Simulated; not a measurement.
# Vacuum-level step, gap and interlayer charge of three AA-stacked 1T-SbSI sheets

A 1T-SbSI sheet has sulfur on one face and iodine on the other. The two faces therefore have different vacuum levels, and a stack with all sheets the same way up can separate electrons from holes without a junction or an applied voltage. For a contact or a photodetector one needs to know how large the step becomes, how much gap is left, and how far neighbouring layers disturb one another. This material is hypothetical: its cell was built from the 1T structure type and relaxed, whereas the familiar SbSI crystal consists of chains.

## From a dipole to a staircase

Let $\rho(z)$ be the charge density averaged over the plane of a neutral sheet. Poisson's equation is $\phi''=-\rho/\varepsilon_0$. With no field in the vacuum on either side, integrating twice gives Helmholtz's relation

$$\phi(+\infty)-\phi(-\infty)=\frac{1}{\varepsilon_0}\int z\,\rho\,dz=\frac{p}{\varepsilon_0A}.$$

An electron has charge $-e$, so its vacuum level changes from below to above by

$$\Delta_1=-\frac{e\,p}{\varepsilon_0A}.$$

It is lower on the side to which the dipole points.

The first approximation is that stacking leaves the charge density of each sheet unchanged. Poisson's equation is linear, so the steps then add:

$$\Delta_n=n\Delta_1.$$

The second is that each sheet keeps its own gap and its bands ride rigidly on the steps below it. The highest valence edge and the lowest conduction edge then lie on opposite outer sheets, $n-1$ steps apart:

$$E_{g,n}=E_{g,1}-(n-1)|\Delta_1|.$$

A departure from additivity can be expressed as charge moved between neighbouring sheets, pictured as plates at their mid-planes. A field $F$ between the plates induces a dipole $\alpha F$ in a sheet, which removes $F\ell$ from the potential drop, with $\ell=\alpha/(\varepsilon_0A)$. Between two mid-planes lie two half-sheets, taken together as one whole sheet. The effective spacing is therefore $d_{eff}=d-\ell$, and each interface adds a step of size $q\,d_{eff}/(\varepsilon_0A)$. Here $q$ is counted positive when electrons move to the upper sheet, which raises the upper vacuum level.

## The numbers

| quantity | symbol | value | unit | origin |
| --- | --- | --- | --- | --- |
| dipole of a cell of the monolayer along the upward normal | $p$ | −0.03280 | e Å | computed [1] |
| area of its cell | $A$ | 14.03 | Å² | computed [1] |
| distance between its outer atomic planes | $t$ | 3.479 | Å | computed [1] |
| sheets in the stack | $n$ | 3 | – | from the cell |
| distance between the mid-planes of neighbouring sheets | $d$ | 6.456 | Å | computed [2] |
| dipole per unit field of the monolayer's cell, small fields | $\alpha$ | 0.4275 | e Å²/V | computed [3] |
| computed step of the stack | $\Delta_n^{ref}$ | 1.017 | eV | computed [2] |
| gap of the monolayer | $E_{g,1}$ | 1.601 | eV | computed [1] |
| area of the stack's cell | $A_s$ | 14.00 | Å² | computed [2] |

[1] Computed: unnamed code, plane-wave DFT, PBE-D3(BJ), built-in PAW.

[2] Computed: unnamed code, plane-wave DFT, PBE-D4, built-in PAW.

[3] Computed: unnamed code, plane-wave DFT, PBE-D3(BJ), built-in PAW; response to a field along the normal, atoms held.

Constants: $\varepsilon_0$ = 8.8542×10⁻¹² F/m; $e$ = 1.6022×10⁻¹⁹ C; $c$ = 2.9979×10⁸ m/s.

With lengths in Å and charges in $e$, potentials in volts equal electron energies in eV numerically. The permittivity in these units is

$$\tilde\varepsilon_0=\frac{8.8542\times10^{-12}}{1.6022\times10^{-19}}\times10^{-10}=0.005526\ e/(\mathrm{V\,Å}).$$

**One sheet.** The step is

$$\Delta_1=-\frac{-0.03280}{0.005526\times14.03}=0.4231\ \mathrm{eV}.$$

The dipole points down, so the vacuum level is higher on the upper side. In debye, with $1\ \mathrm{D}=10^{-21}/c$ C m and $c$ in m/s, the dipole is

$$p_D=-0.03280\times1.6022\times10^{-19}\times10^{-10}\times2.9979\times10^{8}\times10^{21}=-0.158\ \mathrm{D}.$$

Even this small dipole corresponds to a large mean field over the span of the atoms:

$$F_{in}=\frac{0.4231}{3.479}\times10=1.22\ \mathrm{V/nm}.$$

The factor 10 converts V/Å to V/nm.

**Three sheets.** The added steps and the remaining gap are

$$\Delta_3=3\times0.4231=1.269\ \mathrm{eV},$$

$$E_{g,3}=1.601-(3-1)\times0.4231=0.755\ \mathrm{eV}.$$

**Charge between neighbours.** The screening length and effective spacing are

$$\ell=\frac{0.4275}{0.005526\times14.03}=5.514\ \mathrm{Å},$$

$$d_{eff}=6.456-5.514=0.942\ \mathrm{Å}.$$

The ratio $d/d_{eff}$, about 7, acts in this picture as the dielectric constant of the stack along its normal.

The full calculation gives a stack step of 1.017 eV, which differs from the sum by $1.017-1.269=-0.252$ eV. Shared between two interfaces, this requires

$$q=\frac{-0.252}{3-1}\times\frac{0.005526\times14.03}{0.942}=-0.0104\ e.$$

The minus sign means that electrons move downward, towards the side where their energy is lower. As a sheet density this is

$$n_s=\frac{0.0104}{14.03}\times10^{16}=7.41\times10^{12}\ \mathrm{cm^{-2}}.$$

## Where the missing step sits

| quantity | estimate | reference | unit | estimate less reference |
| --- | --- | --- | --- | --- |
| vacuum step of the stack | 1.269 | 1.017 (a) | eV | +0.252 (+25 %) |
| gap of the stack (a negative value means overlapping bands) | 0.755 | 1.01 (a) | eV | −0.255 |

(a) Full calculation, as in [2].

The reference is a plane-wave density-functional calculation of the whole stack with PBE-D4. For a single sheet the Helmholtz relation is an identity of the calculation, so the comparison tests additivity and the rigid staircase. The simple sum makes the step a quarter too large and the gap too small by almost the same energy.

The gap helps to locate the fault. If the whole shortfall arises at the two interfaces, it also reduces the offset between the outer sheets, and the gap rises from 0.755 eV by 0.252 eV to about 1.0 eV, in agreement with the reference. If instead each of the three sheets had lost an equal part of its own dipole, only two thirds of the shortfall would reach the gap, which would be about 0.92 eV. The full calculation bears out the interfaces: the conduction edge, on the bottom sheet, and the valence edge, on the top sheet, each keep their distance from the vacuum level on their own side to about 0.01 eV.

The difference in cell area, 14.03 against 14.00 Å², is far too small to explain the miss, and the atomic heights within each sheet change by less than 0.01 Å on stacking. Nor can mere overlap of unchanged densities explain the miss, because their potentials would still add exactly. The density must rearrange where neighbouring sheets meet. Polarisation and the mutual repulsion of overlapping electron clouds are the likely causes, but this comparison does not separate them.

Since a gap remains, $n_s$ is not a density of free carriers. It expresses a bound rearrangement in the language of plates, and it was inferred from the miss, so it is no independent confirmation of the model.

The rigid staircase would close at the fifth sheet. With the reduced offset of about 0.3 eV per interface, closure would wait until about the seventh. A semilocal functional usually gives too small a gap, so a real stack should stay open for longer still.

## What limits the accuracy

For the step and the gap, the limiting input is the dipole $p$, a small remainder of opposing charges that is sensitive to the heights of the atoms. The step is proportional to $p$: a 10 % change moves $\Delta_3$ by about 0.13 eV and the gap by about 0.08 eV in the opposite direction.

For the charge, the limiting input is the polarisability $\alpha$, because $q\propto1/(d-\ell)$ contains a small difference of two large lengths. Raising $\alpha$ by 5 % raises $|q|$ by about 40 %; lowering it by 5 % reduces $|q|$ by about a quarter. The value of $\alpha$ also belongs to a free sheet with its atoms held, and the plate picture is crude for sheets in contact. The charge needed is thus of the order of 0.01 electron per cell at each interface. The net interface dipole, about 0.01 $e$ Å, is better determined, because it follows from the missing step without $d_{eff}$.

Measured cost of this study's runs, whether or not they are used above (SbSI, k-mesh 12×12×1, cutoff 420 eV), on shared hosts:

| run | level | atoms | hardware | runs | wall time |
| --- | --- | --- | --- | --- | --- |
| SCF, bands and DOS | PBE-D4 | 9 | 4 threads of AMD EPYC 9R45 (Zen 5) | 1 | 21 s |
| SCF, bands and DOS | PBE-D3(BJ) | 3 | 4 threads of Arm Neoverse V2 | 2 | 11 to 12 s each |
| SCF and bands | PBE-D3(BJ) | 3 | 4 threads of Arm Neoverse V2 | 4 | 7.7 to 8.2 s each |
| relaxation of atoms | PBE-D3(BJ) | 3 | 4 threads of Arm Neoverse V2 | 2 | 9.1 to 9.2 s each |
